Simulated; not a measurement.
## H on Cu(111): change of the work function

Wanted: Δφ(θ) for H/Cu(111), starting from the fcc site.

Calculated with an electronic-structure code; plane-wave DFT, PBE, built-in PAW.

Most raw output is cut from this account.

### 1. Set-up

The cell holds 4 atoms: 4 Cu. Its edges and angles: a = 2.553 Å, b = 2.553 Å, c = 24.253 Å, α = 90.0°, β = 90.0°, γ = 60.0°. Vacuum lies along c.

### 2. The clean slab

The bare slab comes first, as the zero from which every change is counted. The two lowest layers are held at bulk places and the upper ones relax. The dipole correction removes the false field that a one-sided slab makes across the periodic vacuum, so each face gets a flat vacuum level of its own.

input.yaml

```yaml
crystal:
  lattice:
    - [2.5526554801, 0.0, 0.0]
    - [1.27632774, 2.2106644929, 0.0]
    - [0.0, 0.0, 24.2527034153]
  atoms:
    - { symbol: Cu, position: [0.0, 0.0, 0.3710926508] }
    - { symbol: Cu, position: [0.3333333333, 0.3333333333, 0.4570308836] }
    - { symbol: Cu, position: [0.6666666667, 0.6666666667, 0.5429691164] }
    - { symbol: Cu, position: [0.0, 0.0, 0.6289073492] }
kpoints:
  mp_grid: { grid: [12, 12, 1] }
hamiltonian:
  xc: pbe
scf:
  occupations: { method: fermi_dirac, width: 0.1 }
  convergence: { dr2_threshold: 1.0e-08 }
efield:
  axis: 3
  dipole_correction: true
  ramp_position: 0.97
  ramp_width: 0.06
relax:
  f_tol: 0.02
  max_steps: 60
  constraints: [{ sites: [0, 1] }]
output:
  write_potential: true
  write_density: true
  volumetric_format: npy
```

On the command line:

```sh
dft run input.yaml --threads 4 --pin off --max-ram 16384MiB --backend cpu --events-out ev --progress --plain --runs-dir out
```

It took 3.5 s on 4 threads of Arm Neoverse V2, shared host; peak memory 0.47 GiB.

Hardly anything moved in the relaxation; the energy changed by under 0.2 meV an atom.

Numbers from this step:

* energy at zero smearing: -26499.7681 eV
* work function, upper face: 4.786 eV
* dipole along the normal: -1.78e-6 e·Å

Running mean over 2.084 Å of the planar mean; the ramp of the sawtooth is left out. Electron's electrostatic potential energy less the Fermi level against z:

z (Å), electron's electrostatic potential energy less the Fermi level (eV) and a bar from the least value:
```
      3.0       4.79 ##############################
      3.5       4.79 ##############################
      4.0       4.79 ##############################
      4.5       4.78 ##############################
      5.0       4.78 ##############################
      5.5       4.77 ##############################
      6.0       4.73 ##############################
      6.5       4.60 ##############################
      7.0       4.11 #############################
      7.5       2.00 ########################
      8.0      -2.75 #############
      8.5      -7.12 ####
      9.0      -8.54 #
      9.5      -8.74 
     10.0      -8.78 
     10.5      -8.81 
     11.0      -8.83 
     11.5      -8.82 
     12.0      -8.81 
     12.5      -8.81 
     13.0      -8.82 
     13.5      -8.82 
     14.0      -8.79 
     14.5      -8.76 
     15.0      -8.69 
     15.5      -8.16 #
     16.0      -5.25 ########
     16.5      -0.20 ###################
     17.0       3.41 ###########################
     17.5       4.43 #############################
     18.0       4.68 ##############################
     18.5       4.76 ##############################
     19.0       4.78 ##############################
     19.5       4.78 ##############################
     20.0       4.79 ##############################
     20.5       4.79 ##############################
     21.0       4.79 ##############################
```

The work function of the upper face is 4.79 eV.

### 3. Adsorbate added, k-mesh 4×4×1, coverage 0.111 ML

System of this step: Cu36H (H/Cu(111)). The cell holds 37 atoms: 36 Cu and 1 H. Cell: a = 7.658 Å, b = 7.658 Å, c = 25.057 Å, α = 90.0°, β = 90.0°, γ = 60.0°. Vacuum lies along c.

The clean slab as it ended is repeated in the plane and the adsorbate is set on one face; the cell's size fixes the coverage, and the k-mesh shrinks with it to keep the sampling density about even. Adsorbate and upper layers relax, since the dipole depends on the height.

input.yaml

```yaml
crystal:
  lattice:
    - [7.6579664403, 1.0e-10, 0.0]
    - [3.8289832201, 6.6319934787, 0.0]
    - [0.0, 0.0, 25.0568728907]
  atoms:
    - { symbol: Cu, position: [0.0, 0.0, 0.3591828892] }
    - { symbol: Cu, position: [0.1111111111, 0.1111111111, 0.4423630403] }
    - { symbol: Cu, position: [0.2222222222, 0.2222222222, 0.5255431914] }
    - { symbol: Cu, position: [0.0, 0.0, 0.6087233424] }
    - { symbol: Cu, position: [0.0, 0.3333333333, 0.3591828892] }
    - { symbol: Cu, position: [0.1111111111, 0.4444444444, 0.4423630403] }
    - { symbol: Cu, position: [0.2222222222, 0.5555555556, 0.5255431914] }
    - { symbol: Cu, position: [0.0, 0.3333333333, 0.6087233424] }
    - { symbol: Cu, position: [0.0, 0.6666666667, 0.3591828892] }
    - { symbol: Cu, position: [0.1111111111, 0.7777777778, 0.4423630403] }
    - { symbol: Cu, position: [0.2222222222, 0.8888888889, 0.5255431914] }
    - { symbol: Cu, position: [0.0, 0.6666666667, 0.6087233424] }
    - { symbol: Cu, position: [0.3333333333, 0.0, 0.3591828892] }
    - { symbol: Cu, position: [0.4444444444, 0.1111111111, 0.4423630403] }
    - { symbol: Cu, position: [0.5555555556, 0.2222222222, 0.5255431914] }
    - { symbol: Cu, position: [0.3333333333, 0.0, 0.6087233424] }
    - { symbol: Cu, position: [0.3333333333, 0.3333333333, 0.3591828892] }
    - { symbol: Cu, position: [0.4444444444, 0.4444444444, 0.4423630403] }
    - { symbol: Cu, position: [0.5555555556, 0.5555555556, 0.5255431914] }
    - { symbol: Cu, position: [0.3333333333, 0.3333333333, 0.6087233424] }
    - { symbol: Cu, position: [0.3333333333, 0.6666666667, 0.3591828892] }
    - { symbol: Cu, position: [0.4444444444, 0.7777777778, 0.4423630403] }
    - { symbol: Cu, position: [0.5555555556, 0.8888888889, 0.5255431914] }
    - { symbol: Cu, position: [0.3333333333, 0.6666666667, 0.6087233424] }
    - { symbol: Cu, position: [0.6666666667, 0.0, 0.3591828892] }
    - { symbol: Cu, position: [0.7777777778, 0.1111111111, 0.4423630403] }
    - { symbol: Cu, position: [0.8888888889, 0.2222222222, 0.5255431914] }
    - { symbol: Cu, position: [0.6666666667, 0.0, 0.6087233424] }
    - { symbol: Cu, position: [0.6666666667, 0.3333333333, 0.3591828892] }
    - { symbol: Cu, position: [0.7777777778, 0.4444444444, 0.4423630403] }
    - { symbol: Cu, position: [0.8888888889, 0.5555555556, 0.5255431914] }
    - { symbol: Cu, position: [0.6666666667, 0.3333333333, 0.6087233424] }
    - { symbol: Cu, position: [0.6666666667, 0.6666666667, 0.3591828892] }
    - { symbol: Cu, position: [0.7777777778, 0.7777777778, 0.4423630403] }
    - { symbol: Cu, position: [0.8888888889, 0.8888888889, 0.5255431914] }
    - { symbol: Cu, position: [0.6666666667, 0.6666666667, 0.6087233424] }
    - { symbol: H, position: [0.1111111111, 0.1111111111, 0.6408171108] }
kpoints:
  mp_grid: { grid: [4, 4, 1] }
hamiltonian:
  xc: pbe
scf:
  occupations: { method: fermi_dirac, width: 0.1 }
  convergence: { dr2_threshold: 1.0e-08 }
efield:
  axis: 3
  dipole_correction: true
  ramp_position: 0.97
  ramp_width: 0.06
relax:
  f_tol: 0.02
  max_steps: 60
  constraints:
    - { sites: [0, 1, 4, 5, 8, 9, 12, 13, 16, 17, 20, 21, 24, 25, 28, 29, 32, 33] }
output:
  write_potential: true
  write_density: true
  volumetric_format: npy
```

Wall time 7.5 min (4 threads); peak memory 9.1 GiB.

Relaxation path:

| step | energy less that of the first step (eV) | largest force component (eV/Å) |
| --- | --- | --- |
| 1 | 0.0000 | 0.5243 |
| 2 | -0.0358 | 0.2936 |
| 3 | -0.0564 | 0.0296 |
| 4 | -0.0566 | 0.0081 |

The run keeps the 6 symmetry operations that it works with, so distortions that break them were not tested.

The atoms that moved most (Å):

| atom | dx | dy | dz | length |
| --- | --- | --- | --- | --- |
| H37 | 0.000 | 0.000 | 0.168 | 0.168 |
| Cu16 | -0.001 | 0.000 | 0.043 | 0.043 |
| Cu8 | 0.000 | -0.001 | 0.043 | 0.043 |
| Cu4 | 0.001 | 0.000 | 0.043 | 0.043 |
| Cu24 | 0.000 | -0.015 | -0.024 | 0.028 |
| Cu20 | 0.013 | 0.007 | -0.024 | 0.028 |
| Cu32 | -0.013 | 0.007 | -0.024 | 0.028 |
| Cu31 | 0.000 | -0.017 | 0.010 | 0.020 |

The relaxed structure:

```xyz
37
Lattice="7.6580 0.0000 0.0000 3.8290 6.6320 0.0000 0.0000 0.0000 25.0569" Properties=species:S:1:pos:R:3
Cu    0.0000    0.0000    9.0000
Cu    1.2763    0.7369   11.0842
Cu    2.5523    1.4736   13.1574
Cu    0.0009    0.0005   15.2956
Cu    1.2763    2.2107    9.0000
Cu    2.5527    2.9476   11.0842
Cu    3.8253    3.6866   13.1588
Cu    1.2763    2.2097   15.2956
Cu    2.5527    4.4213    9.0000
Cu    3.8290    5.1582   11.0842
Cu    5.1053    5.8956   13.1574
Cu    2.5514    4.4221   15.2350
Cu    2.5527    0.0000    9.0000
Cu    3.8290    0.7369   11.0842
Cu    5.1053    1.4695   13.1588
Cu    2.5518    0.0005   15.2956
Cu    3.8290    2.2107    9.0000
Cu    5.1053    2.9476   11.0842
Cu    6.3853    3.6866   13.1588
Cu    3.8417    2.2180   15.2285
Cu    5.1053    4.4213    9.0000
Cu    6.3816    5.1582   11.0842
Cu    7.6428    5.9039   13.1781
Cu    5.1053    4.4067   15.2285
Cu    5.1053    0.0000    9.0000
Cu    6.3816    0.7369   11.0842
Cu    7.6584    1.4736   13.1574
Cu    5.1053   -0.0014   15.2350
Cu    6.3816    2.2107    9.0000
Cu    7.6580    2.9476   11.0842
Cu    8.9343    3.6669   13.1781
Cu    6.3690    2.2180   15.2285
Cu    7.6580    4.4213    9.0000
Cu    8.9343    5.1582   11.0842
Cu   10.2258    5.9039   13.1781
Cu    7.6592    4.4221   15.2350
H     1.2763    0.7369   16.2246
```

Numbers from this step:

- energy at zero smearing: -238513.9366 eV
- work function, upper face: 4.776 eV
- dipole along the normal: 0.003515 e·Å

Running mean over 2.084 Å of the planar mean; the ramp of the sawtooth is left out. Electron's electrostatic potential energy less the Fermi level against z:

| z (Å) | electron's electrostatic potential energy less the Fermi level (eV) |
| --- | --- |
| 4 | 4.79 |
| 5 | 4.78 |
| 6 | 4.74 |
| 7 | 4.10 |
| 8 | -2.75 |
| 9 | -8.55 |
| 10 | -8.79 |
| 11 | -8.84 |
| 12 | -8.84 |
| 13 | -8.82 |
| 14 | -8.76 |
| 15 | -8.74 |
| 16 | -5.45 |
| 17 | 3.25 |
| 18 | 4.67 |
| 19 | 4.77 |
| 20 | 4.78 |
| 21 | 4.78 |

The relaxation took 4 steps and lowered the energy by 0.057 eV; the largest force on the free atoms ends at 0.0081 eV/Å.

The covered face has 4.78 eV, -0.01 eV against the clean one; the bare back face has moved by +0.00 eV, a measure of how thin the slab is.

### 4. Adsorbate added, k-mesh 6×6×1, coverage 0.25 ML

System of this step: Cu16H (H/Cu(111)). The cell holds 17 atoms: 16 Cu and 1 H. Cell: a = 5.105 Å, b = 5.105 Å, c = 25.057 Å, α = 90.0°, β = 90.0°, γ = 60.0°. Vacuum lies along c.

Another coverage, to see how the dipoles act on each other as their distance changes.

input.yaml

```yaml
crystal:
  lattice:
    - [5.1053109602, 1.0e-10, 0.0]
    - [2.5526554801, 4.4213289858, 0.0]
    - [0.0, 0.0, 25.0568728907]
  atoms:
    - { symbol: Cu, position: [0.0, 0.0, 0.3591828892] }
    - { symbol: Cu, position: [0.1666666667, 0.1666666667, 0.4423630403] }
    - { symbol: Cu, position: [0.3333333333, 0.3333333333, 0.5255431914] }
    - { symbol: Cu, position: [0.0, 0.0, 0.6087233424] }
    - { symbol: Cu, position: [0.0, 0.5, 0.3591828892] }
    - { symbol: Cu, position: [0.1666666667, 0.6666666667, 0.4423630403] }
    - { symbol: Cu, position: [0.3333333333, 0.8333333333, 0.5255431914] }
    - { symbol: Cu, position: [0.0, 0.5, 0.6087233424] }
    - { symbol: Cu, position: [0.5, 0.0, 0.3591828892] }
    - { symbol: Cu, position: [0.6666666667, 0.1666666667, 0.4423630403] }
    - { symbol: Cu, position: [0.8333333333, 0.3333333333, 0.5255431914] }
    - { symbol: Cu, position: [0.5, 0.0, 0.6087233424] }
    - { symbol: Cu, position: [0.5, 0.5, 0.3591828892] }
    - { symbol: Cu, position: [0.6666666667, 0.6666666667, 0.4423630403] }
    - { symbol: Cu, position: [0.8333333333, 0.8333333333, 0.5255431914] }
    - { symbol: Cu, position: [0.5, 0.5, 0.6087233424] }
    - { symbol: H, position: [0.1666666667, 0.1666666667, 0.6408171108] }
kpoints:
  mp_grid: { grid: [6, 6, 1] }
hamiltonian:
  xc: pbe
scf:
  occupations: { method: fermi_dirac, width: 0.1 }
  convergence: { dr2_threshold: 1.0e-08 }
efield:
  axis: 3
  dipole_correction: true
  ramp_position: 0.97
  ramp_width: 0.06
relax:
  f_tol: 0.02
  max_steps: 60
  constraints: [{ sites: [0, 1, 4, 5, 8, 9, 12, 13] }]
output:
  dos: { projected: true, e_range: [-8, 4] }
  write_potential: true
  write_density: true
  volumetric_format: npy
  elf: true
```

Elapsed: 94 s, on 4 threads; peak memory 2.6 GiB; 6.2 min of CPU time.

The steps of the relaxation:

| step | energy less that of the first step (eV) | largest force component (eV/Å) |
| --- | --- | --- |
| 1 | 0.0000 | 0.4750 |
| 2 | -0.0299 | 0.2682 |
| 3 | -0.0506 | 0.0427 |
| 4 | -0.0511 | 0.0080 |

Forces are held to the 6 operations that the run works with; a distortion that breaks them can't arise in this run.

The atoms that moved most (Å):

| atom | dx | dy | dz | length |
| --- | --- | --- | --- | --- |
| H17 | 0.000 | 0.000 | 0.156 | 0.156 |
| Cu15 | 0.000 | 0.000 | 0.066 | 0.066 |
| Cu16 | 0.000 | 0.000 | -0.059 | 0.059 |
| Cu12 | -0.003 | 0.002 | 0.038 | 0.038 |
| Cu8 | 0.000 | -0.003 | 0.038 | 0.038 |
| Cu4 | 0.003 | 0.002 | 0.038 | 0.038 |
| Cu7 | 0.000 | 0.001 | -0.021 | 0.021 |
| Cu3 | -0.001 | 0.000 | -0.021 | 0.021 |

Final coordinates:

```xyz
17
Lattice="5.1053 0.0000 0.0000 2.5527 4.4213 0.0000 0.0000 0.0000 25.0569" Properties=species:S:1:pos:R:3
Cu    0.0000    0.0000    9.0000
Cu    1.2763    0.7369   11.0842
Cu    2.5521    1.4735   13.1472
Cu    0.0027    0.0016   15.2906
Cu    1.2763    2.2107    9.0000
Cu    2.5527    2.9476   11.0842
Cu    3.8290    3.6851   13.1472
Cu    1.2763    2.2076   15.2906
Cu    2.5527    0.0000    9.0000
Cu    3.8290    0.7369   11.0842
Cu    5.1059    1.4735   13.1472
Cu    2.5500    0.0016   15.2906
Cu    3.8290    2.2107    9.0000
Cu    5.1053    2.9476   11.0842
Cu    6.3816    3.6844   13.2348
Cu    3.8290    2.2107   15.1941
H     1.2763    0.7369   16.2129
```

Numbers from this step:

```
energy at zero smearing        : -106015.0826 eV
work function, upper face      : 4.765 eV
work function, lower face      : 4.809 eV
dipole along the normal        : 0.005505 e·Å
step between the vacuum levels : -0.04414 eV
```

The density of states has structure finer than the step of the table below, so its rows give means over 0.25 eV, whole bins alone (the curve runs from -8 to 1.98 eV). Peaks (eV: height): -2.890: 108, -2.740: 108, -2.680: 67.6, -2.350: 82.7, -1.980: 80.4, -1.740: 90.2, -1.680: 115.

Density of states against energy, zero at the Fermi level; means over each step:

energy (eV), density of states (states/eV a cell) and a bar:
```
    -7.75          2 
    -7.50          3 #
    -7.25          2 #
    -7.00          2 #
    -6.75          1 
    -6.50          4 #
    -6.25          4 #
    -6.00          3 #
    -5.75          2 
    -5.50          6 ##
    -5.25          8 ###
    -5.00          6 ##
    -4.75         17 #######
    -4.50         14 ######
    -4.25         31 ############
    -4.00         29 ############
    -3.75         28 ###########
    -3.50         30 ############
    -3.25         38 ################
    -3.00         65 ###########################
    -2.75         73 ##############################
    -2.50         43 ##################
    -2.25         53 #####################
    -2.00         68 ############################
    -1.75         73 ##############################
    -1.50         47 ###################
    -1.25         10 ####
    -1.00          8 ###
    -0.75          7 ##
    -0.50          5 ##
    -0.25          5 ##
     0.00          7 ##
     0.25          4 #
     0.50          6 ##
     0.75          4 #
     1.00          4 #
     1.25          5 ##
     1.50          5 ##
     1.75          5 ##
```

Projected DOS per atom over height of the atomic layer and energy from the Fermi level. Layers: Cu4 Cu4 Cu4 Cu4 H from below.

Values in states/eV, 22 rows by 5 columns, each cell a mean:
```
0.15 0.13 0.12 0.14 0.09
0.15 0.23 0.23 0.14 0.09
0.15 0.14 0.13 0.14 0.10
0.32 0.24 0.21 0.31 0.07
0.26 0.26 0.27 0.19 0.19
0.31 0.27 0.30 0.31 0.12
0.43 0.35 0.34 0.39 0.16
2.35 2.20 2.06 1.54 0.12
5.05 3.86 4.09 4.53 0.06
3.67 2.74 2.84 3.81 0.06
4.89 3.48 3.44 4.55 0.06
2.20 2.92 2.94 2.76 0.10
1.81 2.12 2.08 2.06 0.13
1.23 2.46 2.45 1.39 0.08
0.62 1.36 1.29 0.78 0.10
0.33 0.51 0.45 0.34 0.11
0.27 0.42 0.39 0.25 0.13
0.13 0.15 0.16 0.11 0.16
0.21 0.22 0.35 0.20 0.45
0.05 0.13 0.06 0.12 0.28
0.08 0.16 0.10 0.21 0.38
0.07 0.15 0.13 0.17 0.21
```
Columns: height of the atomic layer (Å) from 9 to 16.2 (not evenly spaced); rows upwards: energy from the Fermi level (eV) from -7.96 to 1.95.

Valence density in the ca plane at fractional y = 0.167, with atoms of Cu and H within 0.2 Å of it. It is the smooth field of the valence electrons, not physical close to the nuclei.

Ten steps, logarithmic in the rise over the least value, from '0' (0 e/Å³) to '9' (41 e/Å³), each cell a mean:
```
00123210111001232111232100000000000000000000
00122110111101232111222100000000000000000000
00011111244211111101111000000000000000000000
00001111588410111000010000000000000000000000
00000012699510000000000000000000000000000000
00011111577410111000110000000000000000000000
00112111233111111101121000000000000000000000
00123210111001232111232100000000000000000000
00122110111101232111222100000000000000000000
00011111244211111101111110000000000000000000
00001011588411111000011210000000000000000000
00000012699510000000011221000000000000000000
00011111577411111000111210000000000000000000
00112111233111111101121100000000000000000000
```
Columns run along c (16.0 Å, from fractional 0.31 to 0.95 of the cell), rows up along a (5.1 Å). Atoms in or near the plane, at fractional coordinates: Cu at (0.44, 0.17), Cu at (0.44, 0.67), H at (0.65, 0.17).

Electrostatic potential energy in the ca plane at fractional y = 0.167, with atoms of Cu and H within 0.2 Å of it. With pseudopotentials it is smooth inside the atoms' cores, unlike the true potential.

Values in eV, 8 rows by 16 columns, each cell a mean:
```
  3 -16   1   1   2 -15  -2 -13  -3   7   7   7   7   7   7   7
  5  -3   0 -23  -4  -3   2  -2   2   7   7   7   7   7   7   7
  6   3  -4 -37 -12   3   5   4   5   7   7   7   7   7   7   7
  5  -3   0 -24  -4  -2   3  -2   2   7   7   7   7   7   7   7
  3 -16   1   1   2 -15  -2 -13  -3   7   7   7   7   7   7   7
  5  -3   0 -23  -4  -3   2  -2  -2   6   7   7   7   7   7   7
  6   3  -4 -37 -12   3   5   3 -18   3   7   7   7   7   7   7
  5  -3   0 -24  -4  -2   3  -2  -2   6   7   7   7   7   7   7
```
Columns run along c (16.0 Å, from fractional 0.31 to 0.95 of the cell; values clipped at the 3rd and 97th percentile), rows up along a (5.1 Å). Atoms in or near the plane, at fractional coordinates: Cu at (0.44, 0.17), Cu at (0.44, 0.67), H at (0.65, 0.17).

ELF in the ca plane at fractional y = 0.167, with atoms of Cu and H within 0.2 Å of it. It is the smooth field of the valence electrons, not physical close to the nuclei.

Ten even steps from '0' (0.00) to '9' (0.99), each cell a mean:
```
11111112222221111121111122100000000000000000
11111112111221111121111111000000000000000000
12111121122122111121111111000000000000000000
22222221255212222222222221000000000000000000
22222221377212222222222221000000000000000000
12222221244212222222222221000000000000000000
11111121111122111121111111000000000000000000
11111112222221111121111111000000000000000000
11111112211221111121111122100000000000000000
12111121122122111121112466420000000000000000
22222221255212222221126999741000000000000000
22222221377212222221237999841000000000000000
12222221244212222221125899731000000000000000
11111121111122111121112355310000000000000000
```
Columns run along c (16.0 Å, from fractional 0.31 to 0.95 of the cell), rows up along a (5.1 Å). Atoms in or near the plane, at fractional coordinates: Cu at (0.44, 0.17), Cu at (0.44, 0.67), H at (0.65, 0.17).

The relaxation took 4 steps and lowered the energy by 0.051 eV; the largest force on the free atoms ends at 0.0080 eV/Å.

By hand: a sheet of dipoles makes a step −p/(ε₀A) in the electron's potential. With e/ε₀ = 180.95 V·Å, p = 0.005505 e·Å and A = 22.57 Å², that is −180.95 × (0.005505) / 22.57 = -0.044 eV, and the two vacuum levels of the run differ by -0.044 eV.

The covered face has 4.76 eV, -0.02 eV against the clean one; the bare back face has moved by +0.02 eV, a measure of how thin the slab is.

(Continued in part 2 of 2.)

[Logs are printed without paths, hosts, clocks, repeated set-up lines and the standing remarks that a program may print on its own settings, such as how far it seeks lower states.]

[Hosts, paths, dates, database ids (printed as entryN), source tags and the programs' standing remarks are cut or masked in the printed files.]

[Maps of the electrostatic potential energy from the program leave out the sawtooth potential of an applied field or a dipole correction, so their vacuum need not be flat; planar profiles and work functions include it.]

[The density of states shown here was stored with 400 of the rows of the run's finer table, so its peaks can read low, often by over a quarter, or be missed, and its means over a window can be off by a tenth or more.]
